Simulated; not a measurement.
# Decaying states in the gap of WSe2F2

Aim: relax a made-up compound, WSe2F2, and see how good a tunnel barrier it would be. It is built by putting Se for O in the WO2F2 structure of space group Cmcm, with the volume rescaled by atomic radii. The parent structure comes from the Materials Project.

Method: r2SCAN DFT, plane waves, PAW files, in the first sound run; inputs show where later runs differ.

The structure was built from a prototype and need not be the compound's stable phase.

### Step 1. Set-up

Symmetry: Cmcm, No. 63, orthorhombic system. The conventional cell has a = 6.231 Å, b = 6.257 Å, c = 9.785 Å, α = 90.00°, β = 90.00°, γ = 90.00°. Nearest to W lie 4 Se at 2.01 to 2.42 Å and 2 F at 2.13 Å. Nearest to Se lie 2 W at 2.01 to 2.42 Å. Nearest to F lie 1 W at 2.13 Å. It derives from WO2F2. Se for O in the WO2F2 structure of space group Cmcm. Farther neighbours and most contacts between anions are not listed.

### Step 2. Relaxing the new crystal

The substituted atoms don't fit the parent's cell, so cell and atoms relax together. A small smearing keeps the run stable in case the gap closes on the way.

File input.yaml:

```yaml
crystal:
  lattice:
    - [3.1152508611, -3.1283540113, 0.0]
    - [3.1152508611, 3.1283540113, 0.0]
    - [0.0, 0.0, 9.7849810919]
  atoms:
    - { symbol: W, position: [0.68331245, 0.31668755, 0.25] }
    - { symbol: W, position: [0.31668755, 0.68331245, 0.75] }
    - { symbol: Se, position: [0.77133164, 0.72486839, 0.75] }
    - { symbol: Se, position: [0.72486839, 0.77133164, 0.25] }
    - { symbol: Se, position: [0.27513161, 0.22866836, 0.75] }
    - { symbol: Se, position: [0.22866836, 0.27513161, 0.25] }
    - { symbol: F, position: [0.75135881, 0.24864119, 0.03636658] }
    - { symbol: F, position: [0.75135881, 0.24864119, 0.46363342] }
    - { symbol: F, position: [0.24864119, 0.75135881, 0.53636658] }
    - { symbol: F, position: [0.24864119, 0.75135881, 0.96363342] }
kpoints:
  mp_grid: { grid: [6, 6, 2] }
scf:
  occupations: { method: gaussian, width: 0.03 }
hamiltonian:
  xc: r2scan
output:
  forces: true
  stress: true
relax:
  f_tol: 0.02
  max_steps: 60
  cell: {}
```

Run with:

```bash
$ dft run input.yaml --threads 2 --pin off --max-ram 4096MiB --backend cpu --events-out ev --progress --plain --runs-dir out
```

Numbers of over 12 decimals in the logs are rounded to 6 here.

The program printed:

```text
Engine: dft, aarch64-unknown-linux-gnu
Pseudopotentials: kind: paw
Pseudopotential: W, paw, valence charge 14, recommended cutoff 500 eV (meta_gga), W.paw
Pseudopotential: Se, paw, valence charge 16, recommended cutoff 500 eV (meta_gga), Se.paw
Pseudopotential: F, paw, valence charge 7, recommended cutoff 500 eV (meta_gga), F.paw
Functional definition: r2SCAN
  parameter k0 = 0.174
  parameter k1 = 0.065
  parameter a1 = 4.9479
  exchange = r2scan_x(k0 = k0, k1 = k1, a1 = a1)
  correlation = r2scan_c
Crystal: 10 atoms, lattice volume = 190.721 Å³
Basis set: ecut = 500 eV, 4763 PW (Γ), exchange–correlation on 144×144×288 points (64 copies of the dense FFT grid, shifted against one another)
Bands: 72, of which v1, the nominal top of the filled ones, is band 60 counted from 1 (59 counted from 0)
Symmetry: 8 space group operations
Space group: Cmcm (ITA 63), of the structure as read, at distance tolerance 5.8e-5 Å
k-points: 26 of 72
Non-local potential: W, projectors of the file, l = 0: 3, l = 1: 2, l = 2: 2, l = 3: 1
Non-local potential: Se, projectors of the file, l = 0: 2, l = 1: 2, l = 2: 3, l = 3: 1
Non-local potential: F, projectors of the file, l = 0: 2, l = 1: 2, l = 2: 1
PAW form: soft (Blöchl's): semilocal exchange-correlation on the pseudo side does not see the compensation charge
PAW frozen core: W, regenerated for the run's functional (the file was generated under x = pbe(κ = 0.804, μ = 0.219515), c = pbe(β = 0.066725))
PAW frozen core: Se, regenerated for the run's functional (the file was generated under x = pbe(κ = 0.804, μ = 0.219515), c = pbe(β = 0.066725))
PAW frozen core: F, regenerated for the run's functional (the file was generated under x = pbe(κ = 0.804, μ = 0.219515), c = pbe(β = 0.066725))
PAW one-centre angular grid: W, 590 points (default); XC on 160 Gauss nodes
PAW one-centre angular grid: Se, 590 points (default); XC on 160 Gauss nodes
PAW one-centre angular grid: F, 302 points (default); XC on 160 Gauss nodes
Initial density: superposition of atomic densities (neutral atoms: chi_scale 0, normalization atom), corrected by the library's trained network
Initial wavefunctions: pseudopotential atomic-orbital guess
Functional: x = r2scan, c = r2scan; τ floored in thin density (d = 2e-4 eV/Å³)
SCF iter   1: F=—  HF=-45937.768274 eV  |F-HF|=—  |Δ(HF+E_count)|=         —  Δρ=1.12e-2  dr2=2.75e-1  dr2_τ=3.60e-1  ethr=1.77e-3  ⟨swp⟩=6.2  Hψ=6925  notcnv=0  defer=12
preconditioner: auto → LDOS  [metal: Δε(μ)=0.010 eV  Ē_g=9.360 eV  σ=0.030 eV  W_gap=0.18  n_scr=54 (ndim 8)  ℏωp=20.1 eV  f_vac=0.194  D(μ)=3.52/eV (n_scr^D=16)  β→1.0]
SCF iter   2: F=—  HF=-45937.957593 eV  |F-HF|=—  |Δ(HF+E_count)|=   1.89e-1  Δρ=1.10e-2  dr2=4.01e-1  dr2_τ=3.41e-2  ethr=2.30e-4  ⟨swp⟩=3.0  Hψ=4079  notcnv=0  defer=104
SCF iter   3: F=—  HF=-45937.908488 eV  |F-HF|=—  |Δ(HF+E_count)|=   4.91e-2  Δρ=3.08e-3  dr2=2.65e-2  dr2_τ=2.39e-3  ethr=2.30e-4  ⟨swp⟩=2.6  Hψ=2745  notcnv=0  defer=104
SCF iter   4: F=—  HF=-45937.906656 eV  |F-HF|=—  |Δ(HF+E_count)|=   1.83e-3  Δρ=1.48e-3  dr2=5.07e-3  dr2_τ=1.02e-4  ethr=2.21e-5  ⟨swp⟩=2.1  Hψ=2677  notcnv=0  defer=104
SCF iter   5: F=—  HF=-45937.906194 eV  |F-HF|=—  |Δ(HF+E_count)|=   4.62e-4  Δρ=5.58e-4  dr2=6.98e-4  dr2_τ=2.87e-5  ethr=4.23e-6  ⟨swp⟩=2.4  Hψ=2580  notcnv=0  defer=104
SCF iter   6: F=—  HF=-45937.906110 eV  |F-HF|=—  |Δ(HF+E_count)|=   8.39e-5  Δρ=1.82e-4  dr2=1.02e-4  dr2_τ=5.49e-6  ethr=5.82e-7  ⟨swp⟩=2.0  Hψ=2738  notcnv=0  defer=104
SCF iter   7: F=—  HF=-45937.906093 eV  |F-HF|=—  |Δ(HF+E_count)|=   1.70e-5  Δρ=7.25e-5  dr2=1.44e-5  dr2_τ=3.64e-7  ethr=8.51e-8  ⟨swp⟩=2.0  Hψ=2376  notcnv=0  defer=104
SCF iter   8: F=—  HF=-45937.906231 eV  |F-HF|=—  |Δ(HF+E_count)|=   1.39e-4  Δρ=1.36e-5  dr2=4.20e-7  dr2_τ=2.03e-8  ethr=1.20e-8  ⟨swp⟩=2.0  Hψ=2402  notcnv=0  defer=104
SCF iter   9: F=-45937.906232 eV  HF=-45937.906232 eV  |F-HF|=2.41e-8  |Δ(HF+E_count)|=   3.75e-8  Δρ=3.73e-6  dr2=3.44e-8  dr2_τ=2.28e-9  ethr=8.33e-11  ⟨swp⟩=5.0  Hψ=6397  notcnv=0
SCF 1 converged in 9 iterations: F = -45937.906232 eV  dr2 = 3.44e-8
  greatest PAW one-centre occupation: 1.000 electrons in one spin orbital (limit 2), on the Se atom at site 4 (counted from 0), in its partial waves of l = 2
relax step   1: F+E_penalty+E_count = -45937.90623151 eV  Δ(F+E_penalty+E_count) = +0.000e0 eV  max|allowed force component| = 8.809e0 eV/Å  Δτ_max = 0.0000 Å  P = +27.994 GPa  Ω = 190.721 Å³  (9 SCF iters, dr2 threshold 1.00e-7 eV, accepted)
Crystal: 10 atoms, lattice volume = 205.157 Å³
Basis set: ecut = 500 eV, 5227 PW (Γ), exchange–correlation on 144×144×288 points (64 copies of the dense FFT grid, shifted against one another)
Initial density: handed on by an earlier stage of this run
Initial wavefunctions: those handed on with the density
SCF iter   1: F=—  HF=-45943.453918 eV  |F-HF|=—  |Δ(HF+E_count)|=         —  Δρ=3.91e-2  dr2=6.57e0  dr2_τ=3.89e0  ethr=3.10e-3  ⟨swp⟩=7.0  Hψ=7384  notcnv=0  defer=4
preconditioner: auto → Resta (q_TF=auto, 2.495 Å⁻¹)  ε∞=5.5  [insulator: Δε(μ)=0.146 eV  Ē_g=9.179 eV  σ=0.030 eV  W_gap=1.00  n_scr=54 (ndim 8)  ℏωp=19.4 eV  f_vac=0.231  D(μ)=0.01/eV (n_scr^D=0)  ε∞_Penn≈5.5]
SCF iter   2: F=—  HF=-45944.146244 eV  |F-HF|=—  |Δ(HF+E_count)|=   6.92e-1  Δρ=2.60e-2  dr2=2.29e0  dr2_τ=5.25e-1  ethr=3.10e-3  ⟨swp⟩=3.0  Hψ=3166  notcnv=0  defer=116
preconditioner: auto → LDOS  [metal: Δε(μ)=0.002 eV  Ē_g=8.763 eV  σ=0.030 eV  W_gap=0.05  n_scr=54 (ndim 8)  ℏωp=19.4 eV  f_vac=0.231  D(μ)=17.54/eV (n_scr^D=204)  β→1.0]
SCF iter   3: F=—  HF=-45943.854766 eV  |F-HF|=—  |Δ(HF+E_count)|=   2.91e-1  Δρ=7.02e-3  dr2=1.11e-1  dr2_τ=1.28e-2  ethr=1.91e-3  ⟨swp⟩=2.9  Hψ=2715  notcnv=0  defer=116
SCF iter   4: F=—  HF=-45943.845392 eV  |F-HF|=—  |Δ(HF+E_count)|=   9.37e-3  Δρ=2.94e-3  dr2=1.36e-2  dr2_τ=8.09e-4  ethr=9.22e-5  ⟨swp⟩=3.2  Hψ=3758  notcnv=0  defer=106
SCF iter   5: F=—  HF=-45943.849733 eV  |F-HF|=—  |Δ(HF+E_count)|=   4.34e-3  Δρ=8.35e-4  dr2=1.25e-3  dr2_τ=1.18e-4  ethr=1.14e-5  ⟨swp⟩=3.0  Hψ=3428  notcnv=0  defer=106
SCF iter   6: F=—  HF=-45943.850501 eV  |F-HF|=—  |Δ(HF+E_count)|=   7.68e-4  Δρ=3.81e-4  dr2=3.36e-4  dr2_τ=1.11e-5  ethr=1.04e-6  ⟨swp⟩=2.0  Hψ=3265  notcnv=0  defer=106
SCF iter   7: F=—  HF=-45943.850752 eV  |F-HF|=—  |Δ(HF+E_count)|=   2.50e-4  Δρ=1.33e-4  dr2=4.87e-5  dr2_τ=4.78e-6  ethr=2.80e-7  ⟨swp⟩=2.0  Hψ=2588  notcnv=0  defer=106
SCF iter   8: F=—  HF=-45943.850751 eV  |F-HF|=—  |Δ(HF+E_count)|=   3.59e-7  Δρ=3.60e-5  dr2=2.72e-6  dr2_τ=1.97e-7  ethr=4.06e-8  ⟨swp⟩=2.2  Hψ=3340  notcnv=0  defer=100
[...]
relax step  17: F+E_penalty+E_count = -45947.94147643 eV  Δ(F+E_penalty+E_count) = -2.475e-2 eV  max|allowed force component| = 4.370e-1 eV/Å  Δτ_max = 0.0442 Å  P = +0.131 GPa  Ω = 262.028 Å³  energy of the carried Pulay correction = -7.831e-3 eV  (8 SCF iters, dr2 threshold 1.00e-6 eV, accepted)
relax step  18: F+E_penalty+E_count = -45947.95499189 eV  Δ(F+E_penalty+E_count) = -1.352e-2 eV  max|allowed force component| = 7.224e-2 eV/Å  Δτ_max = 0.0255 Å  P = +0.005 GPa  Ω = 266.604 Å³  energy of the carried Pulay correction = -8.796e-3 eV  (8 SCF iters, dr2 threshold 1.00e-6 eV, accepted)
relax step  19: F+E_penalty+E_count = -45947.95534188 eV  Δ(F+E_penalty+E_count) = -3.500e-4 eV  max|allowed force component| = 2.882e-2 eV/Å  Δτ_max = 0.0265 Å  P = +0.069 GPa  Ω = 269.908 Å³  energy of the carried Pulay correction = -9.675e-3 eV  (9 SCF iters, dr2 threshold 3.26e-7 eV, accepted)
relax step  20: F+E_penalty+E_count = -45947.95540091 eV  Δ(F+E_penalty+E_count) = -5.903e-5 eV  max|allowed force component| = 8.673e-3 eV/Å  Δτ_max = 0.0086 Å  P = -0.023 GPa  Ω = 270.278 Å³  energy of the carried Pulay correction = -9.812e-3 eV  (8 SCF iters, dr2 threshold 5.19e-8 eV, accepted)
relax step  21: F+E_penalty+E_count = -45947.97039324 eV  Δ(F+E_penalty+E_count) = -1.499e-2 eV  max|allowed force component| = 9.902e-3 eV/Å  Δτ_max = 0.0000 Å  P = +0.036 GPa  Ω = 270.278 Å³  stress off target by 1.32e-1 GPa  SCF on the basis re-selected at this cell (its energy is not comparable with the rows above)  (9 SCF iters)
relax step  22: F+E_penalty+E_count = -45947.97198876 eV  Δ(F+E_penalty+E_count) = -1.596e-3 eV  max|allowed force component| = 2.991e-2 eV/Å  Δτ_max = 0.0114 Å  P = +0.031 GPa  Ω = 273.673 Å³  energy of the carried Pulay correction = -8.867e-4 eV  (8 SCF iters, dr2 threshold 4.39e-8 eV, accepted)
relax step  23: F+E_penalty+E_count = -45947.97217937 eV  Δ(F+E_penalty+E_count) = -1.906e-4 eV  max|allowed force component| = 4.057e-3 eV/Å  Δτ_max = 0.0113 Å  P = -0.004 GPa  Ω = 276.321 Å³  energy of the carried Pulay correction = -1.587e-3 eV  (8 SCF iters, dr2 threshold 5.59e-8 eV, accepted)
relax step  24: F+E_penalty+E_count = -45947.97261243 eV  Δ(F+E_penalty+E_count) = -4.331e-4 eV  max|allowed force component| = 1.950e-2 eV/Å  Δτ_max = 0.0073 Å  P = +0.001 GPa  Ω = 276.099 Å³  energy of the carried Pulay correction = -1.570e-3 eV  (9 SCF iters, dr2 threshold 8.83e-9 eV, accepted)
relax step  25: F+E_penalty+E_count = -45947.97306622 eV  Δ(F+E_penalty+E_count) = -4.538e-4 eV  max|allowed force component| = 6.491e-3 eV/Å  Δτ_max = 0.0148 Å  P = +0.020 GPa  Ω = 275.827 Å³  energy of the carried Pulay correction = -1.571e-3 eV  (11 SCF iters, accepted)
iter 1 solved again at ethr=4.54e-7 eV; its pass at ethr=3.10e-3 eV (dr2=5.44e-4 eV) is discarded
SCF iter   1: F=—  HF=-45947.972864 eV  |F-HF|=—  |Δ(HF+E_count)|=         —  Δρ=1.63e-4  dr2=2.91e-6  dr2_τ=1.34e-5  ethr=4.54e-7  ⟨swp⟩=3.0  Hψ=11765  notcnv=0
preconditioner: auto → Resta (q_TF=auto, 2.375 Å⁻¹)  ε∞=4.6  [insulator: Δε(μ)=1.599 eV  Ē_g=8.815 eV  σ=0.030 eV  W_gap=1.00  n_scr=62 (ndim 8)  ℏωp=16.7 eV  f_vac=0.261  D(μ)=0.00/eV (n_scr^D=0)  ε∞_Penn≈4.6]
SCF iter   2: F=—  HF=-45947.974343 eV  |F-HF|=—  |Δ(HF+E_count)|=   1.48e-3  Δρ=8.26e-5  dr2=7.45e-7  dr2_τ=9.81e-6  ethr=2.43e-9  ⟨swp⟩=2.1  Hψ=2708  notcnv=0
SCF iter   3: F=—  HF=-45947.974469 eV  |F-HF|=—  |Δ(HF+E_count)|=   1.26e-4  Δρ=6.65e-6  dr2=6.11e-8  dr2_τ=4.11e-8  ethr=6.21e-10  ⟨swp⟩=2.0  Hψ=2808  notcnv=0
SCF iter   4: F=—  HF=-45947.974469 eV  |F-HF|=—  |Δ(HF+E_count)|=   3.99e-7  Δρ=2.23e-6  dr2=1.78e-8  dr2_τ=2.88e-9  ethr=5.09e-11  ⟨swp⟩=2.0  Hψ=2704  notcnv=0
SCF iter   5: F=—  HF=-45947.974469 eV  |F-HF|=—  |Δ(HF+E_count)|=   7.53e-9  Δρ=7.80e-7  dr2=8.56e-10  dr2_τ=2.06e-10  ethr=1.49e-11  ⟨swp⟩=2.0  Hψ=2368  notcnv=0
SCF iter   6: F=—  HF=-45947.974469 eV  |F-HF|=—  |Δ(HF+E_count)|=  6.55e-10  Δρ=3.00e-7  dr2=2.77e-10  dr2_τ=2.31e-11  ethr=1.00e-12  ⟨swp⟩=2.0  Hψ=2704  notcnv=0
SCF iter   7: F=-45947.974469 eV  HF=-45947.974469 eV  |F-HF|=4.37e-11  |Δ(HF+E_count)|=  1.38e-10  Δρ=7.16e-8  dr2=2.35e-11  dr2_τ=1.32e-12  ethr=1.00e-12  ⟨swp⟩=4.1  Hψ=6035  notcnv=0
SCF 26 converged in 7 iterations: F = -45947.974469 eV  dr2 = 2.35e-11
relax step  26: F+E_penalty+E_count = -45947.97446942 eV  Δ(F+E_penalty+E_count) = -1.403e-3 eV  max|allowed force component| = 6.649e-3 eV/Å  Δτ_max = 0.0000 Å  P = +0.016 GPa  Ω = 275.827 Å³  stress off target by 2.12e-2 GPa  SCF on the basis re-selected at this cell (its energy is not comparable with the rows above)  (7 SCF iters)
basis re-selected at this cell: Δ(F+E_penalty+E_count) = -1.403e-3 eV, ΔP = -0.004 GPa vs the last step (what re-selecting the basis moved, of the pressure what is left beyond the Pulay correction that the steps carried, after the strain that the cell walked since its last selection, with what the two solves' SCF thresholds leave and, on support functions, any second-order correction that the steps lacked; it is no m [...]
SCF converged after 7 iterations
Free energy (F): -45947.974469 eV
Harris-Foulkes:  -45947.974469 eV  (|F-HF|=4.37e-11)
Internal energy: -45947.974469 eV  (E = F + TS)
E sigma→0 (E₀):  -45947.974469 eV
Fermi energy:    3.919108 eV
--- Per-component energies (eV) ---
  E_band       = -2822.046407
  E_kinetic    = 2190.526298
  E_local      = -18201.031468  (includes V_loc(G=0)·N_el)
  E_nonlocal   = -2088.194888
  E_hartree    = 8149.563803
  E_xc         = -1197.359401
  E_vxc        = -1393.946851  (∫ρ·V_xc dr)
  E_paw        = -25695.615526  (= ΣΔE_a)
  E_vpaw       = 288.112151  (= ΣTr[D̂ρ^β])
  E_aug_tail   = 0.003182  (compensation charges beyond the density's cutoff)
  E_vtau       = 83.357361  (kinetic-family band-sum trace: ∫τ·v_τ [+ j·A + Jᵃ·Aᵃ] dr)
  E_ewald      = -9097.505924
  E_core_change = -8.360545  (= ΣΔE_core)
  E_smearing   = -0.000000  (= −TS)
  E_closure    = -0.000000  (closes the sum)
  Σ components = -45947.974469   (vs F -45947.974469, Δ=0.00e0)
--- Forces (eV/Å), atoms counted from 1 ---
  atom   1  W      0.00000000    -0.00664892     0.00000000
  atom   2  W      0.00000000     0.00664892    -0.00000000
  atom   3  Se     0.00327353    -0.00627119     0.00000000
  atom   4  Se     0.00327353     0.00627119    -0.00000000
  atom   5  Se    -0.00327353    -0.00627119     0.00000000
  atom   6  Se    -0.00327353     0.00627119    -0.00000000
  atom   7  F      0.00000000    -0.00236908    -0.00430840
  atom   8  F      0.00000000    -0.00236908     0.00430840
  atom   9  F      0.00000000     0.00236908    -0.00430840
  atom  10  F      0.00000000     0.00236908     0.00430840
  max |Σ_I F_I| component: 1.39e-17 eV/Å
--- Stress (GPa, compression-positive) ---
        0.021156       0.000000      -0.000000
        0.000000       0.018817       0.000000
       -0.000000       0.000000       0.006898
  P = ⅓ Tr σ = 0.0156 GPa (0.156 kbar)
--- Relaxed structure (23 steps of the walk, 23 accepted, 3 SCFs on fresh bases) ---
  F+E_penalty+E_count = -45947.97446942 eV   max|allowed force component| = 6.649e-3 eV/Å   (the final SCF, on the basis selected at the relaxed cell)
  cell:  # Å, volume = 275.8270 Å³
    - [3.740735, -4.521715, -4.839326718157486e-17]
    - [3.740735, 4.521715, 4.8393267181574834e-17]
    - [0, 1.5136624647867092e-16, 8.153546]
  atoms:
    - { symbol: W, position: [0.654794, 0.345206, 0.25] }
    - { symbol: W, position: [0.345206, 0.654794, 0.75] }
    - { symbol: Se, position: [0.733118, 0.752406, 0.75] }
    - { symbol: Se, position: [0.752406, 0.733118, 0.25] }
    - { symbol: Se, position: [0.247594, 0.266882, 0.75] }
    - { symbol: Se, position: [0.266882, 0.247594, 0.25] }
    - { symbol: F, position: [0.755845, 0.244155, 0.054025] }
    - { symbol: F, position: [0.755845, 0.244155, 0.445975] }
    - { symbol: F, position: [0.244155, 0.755845, 0.554025] }
    - { symbol: F, position: [0.244155, 0.755845, 0.945975] }
```

It took 9.2 min on 2 threads of Arm Neoverse V2, shared host; peak memory 1.3 GiB.

Relaxation path (22 of 26):

```csv
step,energy less that of the first step (eV),largest force component (eV/Å),pressure (GPa),volume (Å³)
1,0.0000,8.8089,27.99,190.72
2,-5.9445,2.1993,6.81,205.16
3,-7.5400,2.6151,10.78,209.98
5,-8.6905,1.8851,0.77,206.82
6,-8.9917,1.2749,-1.40,204.87
7,-9.5474,0.2655,0.75,215.85
8,-9.6580,0.3746,0.51,221.24
9,-9.7225,0.3772,0.11,226.86
11,-9.7503,0.0262,-0.06,230.84
12,-9.7504,0.0049,0.04,231.52
13,-9.7504,0.0037,0.00,232.15
14*,-9.8877,0.0051,0.88,232.15
15,-9.9593,0.0830,0.48,241.02
16,-10.0105,0.3550,0.20,252.06
18,-10.0488,0.0722,0.01,266.60
19,-10.0491,0.0288,0.07,269.91
20,-10.0492,0.0087,-0.02,270.28
21*,-10.0642,0.0099,0.04,270.28
22,-10.0658,0.0299,0.03,273.67
24,-10.0664,0.0195,0.00,276.10
25,-10.0668,0.0065,0.02,275.83
26*,-10.0682,0.0066,0.02,275.83
```

Relaxation steps marked * repeat the geometry before them on a plane-wave basis chosen anew for their cell, so energy and pressure can jump there. Other such steps can lie between the rows shown.

The run keeps the 8 symmetry operations that it works with, so distortions that break them were not tested.

```csv
cell as run,before,after,change
a (Å),4.415,5.868,+32.9 %
b (Å),4.415,5.868,+32.9 %
c (Å),9.785,8.154,-16.7 %
γ (°),90.24,100.80,+11.7 %
volume (Å³/atom),19.07,27.58,+44.6 %
```

The atoms that moved most (Å, as changes of fractional coordinates times the final cell):

```csv
atom,dx,dy,dz,length
Se4,-0.040,-0.297,0.000,0.300
Se3,-0.040,0.297,0.000,0.300
Se6,0.040,-0.297,0.000,0.300
Se5,0.040,0.297,0.000,0.300
W2,0.000,-0.258,0.000,0.258
W1,0.000,0.258,0.000,0.258
F10,0.000,0.041,-0.144,0.150
F9,0.000,0.041,0.144,0.150
```

Final coordinates:

```cif
data_structure
_symmetry_space_group_name_H-M 'P 1'
_symmetry_Int_Tables_number 1
_cell_length_a 5.8685
_cell_length_b 5.8685
_cell_length_c 8.1535
_cell_angle_alpha 90.000
_cell_angle_beta 90.000
_cell_angle_gamma 100.799
_cell_volume 275.83
loop_
_atom_site_label
_atom_site_type_symbol
_atom_site_fract_x
_atom_site_fract_y
_atom_site_fract_z
_atom_site_occupancy
W1 W 0.65479 0.34521 0.25000 1
W2 W 0.34521 0.65479 0.75000 1
Se3 Se 0.73312 0.75241 0.75000 1
Se4 Se 0.75241 0.73312 0.25000 1
Se5 Se 0.24759 0.26688 0.75000 1
Se6 Se 0.26688 0.24759 0.25000 1
F7 F 0.75585 0.24415 0.05403 1
F8 F 0.75585 0.24415 0.44597 1
F9 F 0.24415 0.75585 0.55403 1
F10 F 0.24415 0.75585 0.94597 1
```

This step gave:

* free energy: -45947.9745 eV
* Fermi energy: 3.919 eV
* pressure: 0.01562 GPa

The largest force component on a free atom ends at 0.0066 eV/Å.

(Continued in part 2 of 3.)

[Logs are printed without paths, hosts, clocks, repeated set-up lines and the standing remarks that a program may print on its own settings, such as how far it seeks lower states.]

[Hosts, paths, dates, database ids (printed as entryN), source tags and the programs' standing remarks are cut or masked in the printed files.]
